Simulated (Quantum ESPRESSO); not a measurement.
# Collinear magnetic orders of VSe2 with Quantum ESPRESSO

Does VSe2 prefer parallel or opposed moments?

Method: PBEsol with U = 3.2 eV on V d (ortho-atomic projectors); plane waves with GBRV 1.5 PBEsol potentials, no spin-orbit coupling, in Quantum ESPRESSO 7.5.

## Step 1: The structure

Symmetry: P-3m1, No. 164, trigonal system. Conventional cell: a = 3.356 Å, b = 3.356 Å, c = 6.104 Å, α = 90.00°, β = 90.00°, γ = 120.00°. Nearest to V lie 6 Se at 2.43 Å. Nearest to Se lie 3 V at 2.43 Å. Farther neighbours and most contacts between anions are not listed.

The cell comes from Materials Project 2023-11-01, a database of computed structures, and need not be the stable phase.

## Step 2: Run 1, typed as ferro +

The signs are those of the starting moments on the seeded atoms, the atoms that are given a moment.

pw.in

```
&CONTROL
  calculation = 'scf'
  prefix = 'pwscf'
  outdir = './tmp'
  pseudo_dir = './pseudo'
  disk_io = 'nowf'
/
&SYSTEM
  ibrav = 0
  celldm(1) = 8
  nat = 3
  ntyp = 2
  ecutwfc = 40
  ecutrho = 280
  nbnd = 21
  occupations = 'smearing'
  smearing = 'fd'
  degauss = 0.00734986
  nspin = 2
  starting_magnetization(1) = 0.1538
  starting_magnetization(2) = 0
/
&ELECTRONS
  conv_thr = 6d-09
  electron_maxstep = 150
  mixing_beta = 0.3
/
ATOMIC_SPECIES
V      50.9415 v_pbesol_v1.4.uspp.F.UPF
Se     78.9710 se_pbesol_v1.uspp.F.UPF
CELL_PARAMETERS alat
   0.7927401092805    0.0000000000000    0.0000000000000
  -0.3963700546403    0.6865330129770    0.0000000000000
   0.0000000000000    0.0000000000000    1.4418610330895
ATOMIC_POSITIONS crystal
V       0.0000000000    0.0000000000    0.0000000000
Se      0.6666666700    0.3333333300    0.7587290600
Se      0.3333333300    0.6666666700    0.2412709400
K_POINTS automatic
10 10 6 0 0 0
HUBBARD {ortho-atomic}
U V-3d 3.2000
```

On the command line:

```
$ OMP_NUM_THREADS=1 mpirun -n 4 pw.x -nk 4 -in pw.in > pw.out
```

The program printed:

```text
Program PWSCF v.7.5 starts

     Message from routine setup:
     using ibrav=0 with symmetry is DISCOURAGED, use correct ibrav instead

     K-points division:     npool     =       4
     Subspace diagonalization in iterative solution of the eigenvalue problem:

     G-vector sticks info
     --------------------
     sticks:   dense  smooth     PW     G-vecs:    dense   smooth      PW
     Sum         769     439    139                31717    13697    2311

     Using Slab Decomposition

     bravais-lattice index     =            0
     lattice parameter (alat)  =       8.0000  a.u.
     unit-cell volume          =     401.7775 (a.u.)^3
     number of atoms/cell      =            3
     number of atomic types    =            2
     number of electrons       =        25.00
     number of Kohn-Sham states=           21
     kinetic-energy cutoff     =      40.0000  Ry
     charge density cutoff     =     280.0000  Ry
     scf convergence threshold =      6.0E-09
     mixing beta               =       0.3000
     number of iterations used =            8  plain     mixing
     Exchange-correlation= SLA  PW   PSX  PSC
                           (   1   4  10   8   0   0   0)
     Hubbard projectors: ortho-atomic
     Hubbard parameters of DFT+U (Dudarev formulation) in eV:
     U(V-3d) =  3.2000

     Internal variables: lda_plus_u =T, lda_plus_u_kind = 0

     Internal variables: orbital_resolved =F, hub_pot_fix =F, apply_U = F

     celldm(1)=   8.000000  celldm(2)=   0.000000  celldm(3)=   0.000000
     celldm(4)=   0.000000  celldm(5)=   0.000000  celldm(6)=   0.000000

     crystal axes: (cart. coord. in units of alat)
               a(1) = (   0.792740   0.000000   0.000000 )
               a(2) = (  -0.396370   0.686533   0.000000 )
               a(3) = (   0.000000   0.000000   1.441861 )

     reciprocal axes: (cart. coord. in units 2 pi/alat)
               b(1) = (  1.261447  0.728297 -0.000000 )
               b(2) = (  0.000000  1.456594  0.000000 )
               b(3) = (  0.000000 -0.000000  0.693548 )

     PseudoPot. # 1 for V  read from file:
     v_pbesol_v1.4.uspp.F.UPF
     Pseudo is Ultrasoft + core correction, Zval = 13.0
     Generated by new atomic code, or converted to UPF format
     Using radial grid of  853 points,  6 beta functions with:
                l(1) =   0
                l(2) =   0
                l(3) =   1
                l(4) =   1
                l(5) =   2
                l(6) =   2
     Q(r) pseudized with  8 coefficients,  rinner =    1.100   1.100   1.100
                                                       1.100   1.100

     PseudoPot. # 2 for Se read from file:
     se_pbesol_v1.uspp.F.UPF
     Pseudo is Ultrasoft + core correction, Zval =  6.0
     Generated by new atomic code, or converted to UPF format
     Using radial grid of  877 points,  6 beta functions with:
                l(1) =   0
                l(2) =   0
                l(3) =   1
                l(4) =   1
                l(5) =   2
                l(6) =   2
     Q(r) pseudized with  8 coefficients,  rinner =    1.300   1.300   1.300
                                                       1.300   1.300

     atomic species   valence    mass     pseudopotential
     V                13.00    50.94150     V ( 1.00)
     Se                6.00    78.97100     Se( 1.00)

     Starting magnetic structure
     atomic species   magnetization
     V               0.154
     Se              0.000

     12 Sym. Ops., with inversion, found

   Cartesian axes

     site n.     atom                  positions (alat units)
         1        V      tau(   1) = (   0.0000000   0.0000000   0.0000000  )
         2        Se     tau(   2) = (   0.3963701   0.2288443   1.0939819  )
         3        Se     tau(   3) = (  -0.0000000   0.4576887   0.3478792  )

     number of k points=    72  Fermi-Dirac smearing, width (Ry)=  0.0073
                       cart. coord. in units 2pi/alat
        k(    1) = (   0.0000000   0.0000000   0.0000000), wk =   0.0016667
        k(    2) = (   0.0000000   0.0000000   0.1155914), wk =   0.0033333
        k(    3) = (   0.0000000   0.0000000   0.2311827), wk =   0.0033333
        k(    4) = (   0.0000000   0.0000000  -0.3467741), wk =   0.0016667
        k(    5) = (   0.0000000   0.1456594   0.0000000), wk =   0.0100000
        [... 67 further k-points ...]

     Dense  grid:    31717 G-vectors     FFT dimensions: (  36,  36,  64)

     Smooth grid:    13697 G-vectors     FFT dimensions: (  25,  25,  48)

     Generating pointlists ...
     new r_m :   0.2371 (alat units)  1.8971 (a.u.) for type    1
     new r_m :   0.2371 (alat units)  1.8971 (a.u.) for type    2

     Initial potential from superposition of free atoms

     starting charge      24.9987, renormalised to      25.0000

     negative rho (up, down):  5.395E-04 3.935E-04

     STARTING HUBBARD OCCUPATIONS:

     =================== HUBBARD OCCUPATIONS ===================
     ------------------------ ATOM    1 ------------------------
     Tr[ns(  1)] (up, down, total) =   3.00000  0.00000  3.00000
     Atomic magnetic moment for atom   1 =   3.00000
     [... lines left out ...]
     Number of occupied Hubbard levels =    3.0000

     Atomic wfc used for Hubbard projectors are orthogonalized

     Starting wfcs are   18 randomized atomic wfcs +    3 random wfcs

     Self-consistent Calculation

     iteration #  1     ecut=    40.00 Ry     beta= 0.30
     Davidson diagonalization with overlap
     ethr =  1.00E-02,  avg # of iterations =  4.7

     =================== HUBBARD OCCUPATIONS ===================
     ------------------------ ATOM    1 ------------------------
     Tr[ns(  1)] (up, down, total) =   2.98540  0.92379  3.90919
     Atomic magnetic moment for atom   1 =   2.06160
     [... lines left out ...]
     Number of occupied Hubbard levels =    3.9092

     Threshold (ethr) on eigenvalues was too large:
     Diagonalizing with lowered threshold

     Davidson diagonalization with overlap
     ethr =  3.47E-04,  avg # of iterations =  2.4

     negative rho (up, down):  3.990E-04 5.902E-04

     total energy              =    -231.47578613 Ry
     estimated scf accuracy    <       0.09091382 Ry

     total magnetization       =     1.35 Bohr mag/cell
     absolute magnetization    =     2.48 Bohr mag/cell

     iteration #  2     ecut=    40.00 Ry     beta= 0.30
     Davidson diagonalization with overlap
     ethr =  3.64E-04,  avg # of iterations =  2.1

     negative rho (up, down):  3.561E-04 6.834E-04

     total energy              =    -231.48615312 Ry
     estimated scf accuracy    <       0.04412210 Ry

     total magnetization       =     1.17 Bohr mag/cell
     absolute magnetization    =     2.13 Bohr mag/cell

     iteration #  3     ecut=    40.00 Ry     beta= 0.30
     Davidson diagonalization with overlap
     ethr =  1.76E-04,  avg # of iterations =  1.3

     negative rho (up, down):  2.614E-04 7.913E-04

     total energy              =    -231.49011902 Ry
     estimated scf accuracy    <       0.03916068 Ry

     total magnetization       =     1.33 Bohr mag/cell
     absolute magnetization    =     2.36 Bohr mag/cell

     [... further iterations left out ...]

     iteration # 14     ecut=    40.00 Ry     beta= 0.30
     Davidson diagonalization with overlap
     ethr =  2.72E-09,  avg # of iterations =  2.1

     negative rho (up, down):  1.215E-04 9.893E-04

     total energy              =    -231.49778919 Ry
     estimated scf accuracy    <       0.00000033 Ry

     total magnetization       =     1.20 Bohr mag/cell
     absolute magnetization    =     2.22 Bohr mag/cell

     iteration # 15     ecut=    40.00 Ry     beta= 0.30
     Davidson diagonalization with overlap
     ethr =  1.33E-09,  avg # of iterations =  1.9

     negative rho (up, down):  1.220E-04 9.889E-04

     total energy              =    -231.49778948 Ry
     estimated scf accuracy    <       0.00000007 Ry

     total magnetization       =     1.20 Bohr mag/cell
     absolute magnetization    =     2.22 Bohr mag/cell

     iteration # 16     ecut=    40.00 Ry     beta= 0.30
     Davidson diagonalization with overlap
     ethr =  2.74E-10,  avg # of iterations =  2.8

     negative rho (up, down):  1.222E-04 9.888E-04

     total energy              =    -231.49778963 Ry
     estimated scf accuracy    <          9.5E-09 Ry

     total magnetization       =     1.19 Bohr mag/cell
     absolute magnetization    =     2.22 Bohr mag/cell

     iteration # 17     ecut=    40.00 Ry     beta= 0.30
     Davidson diagonalization with overlap
     ethr =  3.79E-11,  avg # of iterations =  2.4

     negative rho (up, down):  1.223E-04 9.886E-04

     Magnetic moment per site  (integrated on atomic sphere of radius R)
     atom   1 (R=0.237)  charge= 10.9043  magn=  1.4504
     atom   2 (R=0.237)  charge=  3.5908  magn= -0.1799
     atom   3 (R=0.237)  charge=  3.5908  magn= -0.1799

     End of self-consistent calculation

     =================== HUBBARD OCCUPATIONS ===================
     ------------------------ ATOM    1 ------------------------
     Tr[ns(  1)] (up, down, total) =   2.83373  1.03195  3.86568
     Atomic magnetic moment for atom   1 =   1.80178
     [... lines left out ...]
     Number of occupied Hubbard levels =    3.8657

     Number of k-points >= 100: set verbosity='high' to print the bands.

     the Fermi energy is     8.6478 ev

!    total energy              =    -231.49778964 Ry
     estimated scf accuracy    <          3.7E-09 Ry
     smearing contrib. (-TS)   =      -0.00371858 Ry
     internal energy E=F+TS    =    -231.49407106 Ry

     The total energy is F=E-TS. E is the sum of the following terms:
     one-electron contribution =    -114.76846123 Ry
     hartree contribution      =      66.78439621 Ry
     xc contribution           =     -78.44718714 Ry
     ewald contribution        =    -105.29042251 Ry
     Hubbard energy            =       0.22760361 Ry

     total magnetization       =     1.19 Bohr mag/cell
     absolute magnetization    =     2.22 Bohr mag/cell

     convergence has been achieved in  17 iterations

=------------------------------------------------------------------------------=
   JOB DONE.
=------------------------------------------------------------------------------=
```

Wall time 68 s (4 MPI ranks of Intel Xeon at 2.50GHz (Skylake/Cascade Lake), shared host); peak memory 0.49 GiB; 4.5 min of CPU time.

Spin moment in the atom's sphere by atom:

| atom | spin moment in the atom's sphere (μB) |
| --- | --- |
| V1 | 1.45 |
| Se2 | -0.18 |
| Se3 | -0.18 |

Numbers from this step:

| Property | Result |
| --- | --- |
| smearing term TS | 0.05059 eV |
| magnetization | 1.195 μB |
| absolute magnetization | 2.219 μB |
| final state | ferromagnetic |

(Part 1 of 2 ends here.)

[Logs and program files are shortened in this print: banners, set-up blocks, solver, clock and traceback lines can be left out without a mark of their own.]

[Logs are printed without paths, hosts, clocks, repeated set-up lines and the standing remarks that a program may print on its own settings, such as how far it seeks lower states.]

[Hosts, paths, dates, database ids (printed as entryN), source tags and the programs' standing remarks are cut or masked in the printed files.]

[Where a cell is said to come from a database of computed structures, the database is the Materials Project.]
